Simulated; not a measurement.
# Electron–phonon scattering in SrSnP (P4/nmm), part 2 of 3

Wanted: the electron–phonon coupling λ, α²F(ω) and the phonon-limited resistivity of SrSnP (P4/nmm), on meshes from cheap to dear.

DFT PBEsol, scalar-relativistic, plane waves, PAW.

So far. Step 2 (Relaxation): The largest force is now 0.0018 eV/Å and the largest stress component 0.014 GPa. Step 3 (Tight relaxation): The largest force is now 3.4e-4 eV/Å and the largest stress component 0.0018 GPa, small enough for phonons. The relaxed cell has a = 4.318, c = 8.896 Å (conventional setting).

## 4. Resistivity: q 2×2×1, k 6×6×3, scattering 12×12×8

Phonons, couplings and the Boltzmann equation in one run.

File input.yaml:

```yaml
crystal:
  lattice:
    - [4.3180752039, 0.0, 0.0]
    - [0.0, 4.3180752039, 0.0]
    - [0.0, 0.0, 8.8959143185]
  atoms:
    - { symbol: Sr, position: [0.0, 0.5, 0.6674736578] }
    - { symbol: Sr, position: [0.5, 0.0, 0.3325263422] }
    - { symbol: Sn, position: [0.5, 0.0, 0.9481382449] }
    - { symbol: Sn, position: [0.0, 0.5, 0.0518617551] }
    - { symbol: P, position: [0.0, 0.5, 0.3283971763] }
    - { symbol: P, position: [0.5, 0.0, 0.6716028237] }
kpoints:
  mp_grid: { grid: [6, 6, 3] }
hamiltonian:
  xc: pbesol
scf:
  occupations: { method: methfessel_paxton, width: 0.2 }
output:
  eigenvalues: true
phonons:
  method: dfpt
  qmesh: [2, 2, 1]
  temperatures: { t_max: 1000, t_step: 50 }
  qpath:
    path:
      - [[0.0, 0.0, 0.0], [0.0, 0.5, 0.0], [0.5, 0.5, 0.0], [0.0, 0.0, 0.0], [0.0, 0.0, 0.5], [0.0, 0.5, 0.5], [0.5, 0.5, 0.5], [0.0, 0.0, 0.5]]
      - [[0.0, 0.5, 0.0], [0.0, 0.5, 0.5]]
    npoints: 6
  electrical_resistivity:
    mesh: [12, 12, 8]
    temperatures: [20.0, 50.0, 80.0, 100.0, 150.0, 200.0, 273.0, 300.0, 400.0, 500.0, 600.0, 800.0]
  superconductivity: { mesh: [12, 12, 8] }
```

Run with:

```
dft run input.yaml --threads 16 --pin off --max-ram 61440MiB --backend cuda --events-out ev --progress --plain --runs-dir out
```

Numbers of over 12 decimals in the logs are rounded to 6 here.

The program printed:

```text
[...]
Crystal: 6 atoms, lattice volume = 165.871 Å³
Basis set: ecut = 420 eV, 3205 PW (Γ), exchange–correlation on 60×60×120 points (8 copies of the dense FFT grid, shifted against one another)
Bands: 35, of which v1, the nominal top of the filled ones, is band 29 counted from 1 (28 counted from 0)
Symmetry: 16 space group operations
k-points: 20 of 108
[...]
SCF iter   1: F=—  HF=-20368.695008 eV  |F-HF|=—  |Δ(HF+E_count)|=         —  Δρ=3.89e-3  dr2=5.21e-2  ethr=1.77e-3  ⟨swp⟩=13.1  Hψ=4666  notcnv=0
[...]
SCF iter   2: F=—  HF=-20368.685997 eV  |F-HF|=—  |Δ(HF+E_count)|=   9.01e-3  S|Δr|=    0.00e0  Δρ=1.87e-3  dr2=1.08e-2  ethr=8.99e-5  ⟨swp⟩=2.0  Hψ=1010  notcnv=0
[...]
SCF iter  11: F=-20368.683650 eV  HF=-20368.683650 eV  |F-HF|=3.64e-12  |Δ(HF+E_count)|=  3.64e-12  S|Δr|=    0.00e0  Δρ=5.41e-8  dr2=7.63e-12  ethr=1.00e-12  ⟨swp⟩=14.3  Hψ=5950  notcnv=0
SCF 1 converged in 11 iterations: F = -20368.683650 eV  dr2 = 7.63e-12
[...]
phonons: the bands overlap, so this run is a metal and interpolates without the dipole-dipole term. If the crystal is really an insulator or semiconductor, its LO-TO splitting is missing
[...]
NSCF: frozen V_eff on 20 k-points, pencils in batches of 32, up to order 140
[...]
NSCF: frozen V_eff on 20 k-points
[...]
DFPT response loops at q = (0, 0, 0) (fractional): preconditioner auto → Kerker (q_TF=auto, 2.290 Å⁻¹) (partly filled bands, converged f_vac=0.000); β = 1.00, the filter's whole step (`scf.mixing.beta` (0.50) is not read by the response loops under this deck's `scf.mixing.preconditioner`; to damp them name `kerker` or `kerker_dos`, under which they read `scf.mixing.beta`, and type it under 1.00, their step now; both keys bind the ground state too); Anderson in place of MSR1; while a model of the screening serves, it and β = 1 on shorter waves in the place of filter and β
[...]
SCF 2 converged in 11 iterations: F = -20368.683650 eV  dr2 = 7.58e-12
[...]
SCF converged after 11 iterations
[...]
Hall coefficient in a weak field at 50 K (a third of the trace): (none: it, or that of a finer mesh, parts from a neighbouring mesh's by over half of the finer one's) (as a tensor it moves by 56.4 % between the two finest meshes); by each state's relaxation time: -3.726e-10 m³/C; by a constant relaxation time: -4.786e-10 m³/C
  mean free path at 80 K (of a tensor a third of its trace): 32.7 nm by what each carries, 28.7 by the Fermi surface alone
[...]
the resistivity times a path that all electrons share, by the Fermi surface of the deck's mesh alone (a third of the trace): 3.489e-15 Ω·m²
  not converged in the mesh (λ; λ_tr; the resistivity at 20 K by 16.30 %; the resistivity at 50 K by 16.67 %; the resistivity at 80 K by 24.24 %; the resistivity at 100 K by 25.92 %; the resistivity at 150 K by 27.83 %; the resistivity at 200 K by 28.59 %; the resistivity at 273 K by 29.72 %; the resistivity at 300 K by 29.63 %; the resistivity at 400 K by 28.82 %; the resistivity at 500 K by 28.08 %; the resistivity [...]
  vibrations of 4 cells: unjudged by the run; compare a larger repeat
  the changes of the potential over all sites missed a rigid shift's by 0.00 % (the site terms' by 0.15 %)
  at the force constants' own smearing the fine mesh and the k-points of their solves give squared frequencies that differ by 32.9 % of the larger at the most, at (0, 0, 0)
--- Superconductivity: potentials and phonons of a 2×2×1 supercell ---
           mesh         λ    ħω_log (meV)  μ* declared at (meV)
        12×12×8    0.5005           9.170               12.848
          6×6×4    0.7496          10.465               15.329
  λ by the species' shares of the modes' patterns: Sr 0.0989, Sn 0.3488, P 0.0528
  with the Fermi level up to 46.8 meV (the hardest mode) off, states and modes as they are: density of states 0.7539 to 1.2249 /eV of one spin and cell, λ 0.4394 to 0.5699
  transition temperature on the deck's mesh (K), isotropic and anisotropic, restricted to the Fermi surface (FSR) and over the full bandwidth (FBW), and the last with the density of states resolved in a narrower window:
        μ*   McMillan   Allen–Dynes      iso. FSR      iso. FBW    aniso. FSR    aniso. FBW  narrow window
      0.08      1.718         1.764         1.591         1.625         1.813         1.848          1.847
      0.10      1.299         1.330         1.174         1.193         1.383         1.403          1.404
      0.12      0.941         0.962         0.835         0.842         1.026         1.034          1.037
      0.13      0.785         0.802         0.693         0.696         0.873         0.876          0.880
      0.14      0.646         0.659         0.568         0.567         0.737         0.736          0.741
      0.16      0.415         0.422         0.366         0.361         0.511         0.505          0.510
      0.20      0.127         0.130         0.123         0.116         0.215         0.206          0.211
  isotope coefficients −∂ln Tc/∂ln M under μ* = 0.13, the force constants as they are, of the isotropic transitions restricted to the Fermi surface and over the full bandwidth: Sr 0.018 and 0.020, Sn 0.345 and 0.356, P -0.026 and -0.025
  gaps at the Fermi level over the full bandwidth under μ* = 0.1, 0.351 K: 0.061 to 0.335 meV
[...]
not converged in the mesh (λ, the transition temperature): between neighbouring meshes, the two finest first, λ moves by 49.77 % and the anisotropic transition temperature over the full bandwidth at μ* = 0.13 by 480.65 %; converged means that the two finest part by at most 2.00 % and 5.00 %
  vibrations of 4 cells: unjudged by the run; compare a larger repeat
[...]
```

The job ended after 29 s (1 × NVIDIA GB200 with 16 threads of Arm Neoverse V2, shared host; peak memory 3.7 GiB).

In the SCF lines HF is the Harris–Foulkes energy and dr2 the Hartree energy of the density residual, in eV; the loop may stop once dr2 is under the threshold and the program's other checks hold. Hψ counts applications of the Hamiltonian.

Numbers from this step:

```
zero-point energy                                                              : 0.1577 eV/cell
share of imaginary modes in the plain interpolation between solved wavevectors : 0
highest frequency, solved or plainly interpolated                              : 344.7 cm⁻¹
Debye temperature (second moment)                                              : 307 K
resistivity at 300 K                                                           : 63.14 μΩ cm, mean of the axes
coupling constant λ                                                            : 0.5005
density of states at the Fermi level                                           : 0.8679 states/eV a spin and cell
log mean phonon energy ħω_log                                                  : 9.17 meV
transport coupling constant λ_tr                                               : 0.5714, 0.5714, 0.477 (xx, yy, zz)
Drude plasma energy                                                            : 4.687, 4.687, 2.031 eV (xx, yy, zz)
resistivity times mean free path                                               : 21.75, 21.75, 61.17 × 10⁻¹⁶ Ω m² (xx, yy, zz)
second-moment phonon energy ħω₂                                                : 12.85 meV
```

Phonon-limited, linearised Boltzmann equation on a 12x12x8 mesh. The resistivity by temperature; values in μΩ cm:

```tsv
temperature (K)	along x	along z
20	0.245	1.37
50	3.18	13.9
80	6.71	29.0
100	8.97	39.0
150	14.4	63.1
200	19.5	86.3
273	26.8	119
300	29.4	131
400	39.0	173
500	48.4	215
600	57.8	256
800	76.5	335
```

The run reports squared frequencies that differ by up to 33 % between the solve mesh and the fine mesh. By its own test the run is not converged in the mesh. λ = 0.500 and 63.1 μΩ cm at 300 K. The run's own test puts 30 % between its two finest meshes on the component of the resistivity at 300 K that moves most, so it is not converged. By the run's own test λ moves by 50 % between its two finest scattering meshes.

(Part 2 of 3 ends here.)

[Logs are printed without paths, hosts, clocks, repeated set-up lines and the standing remarks that a program may print on its own settings, such as how far it seeks lower states.]

[Hosts, paths, dates, database ids (printed as entryN), source tags and the programs' standing remarks are cut or masked in the printed files.]
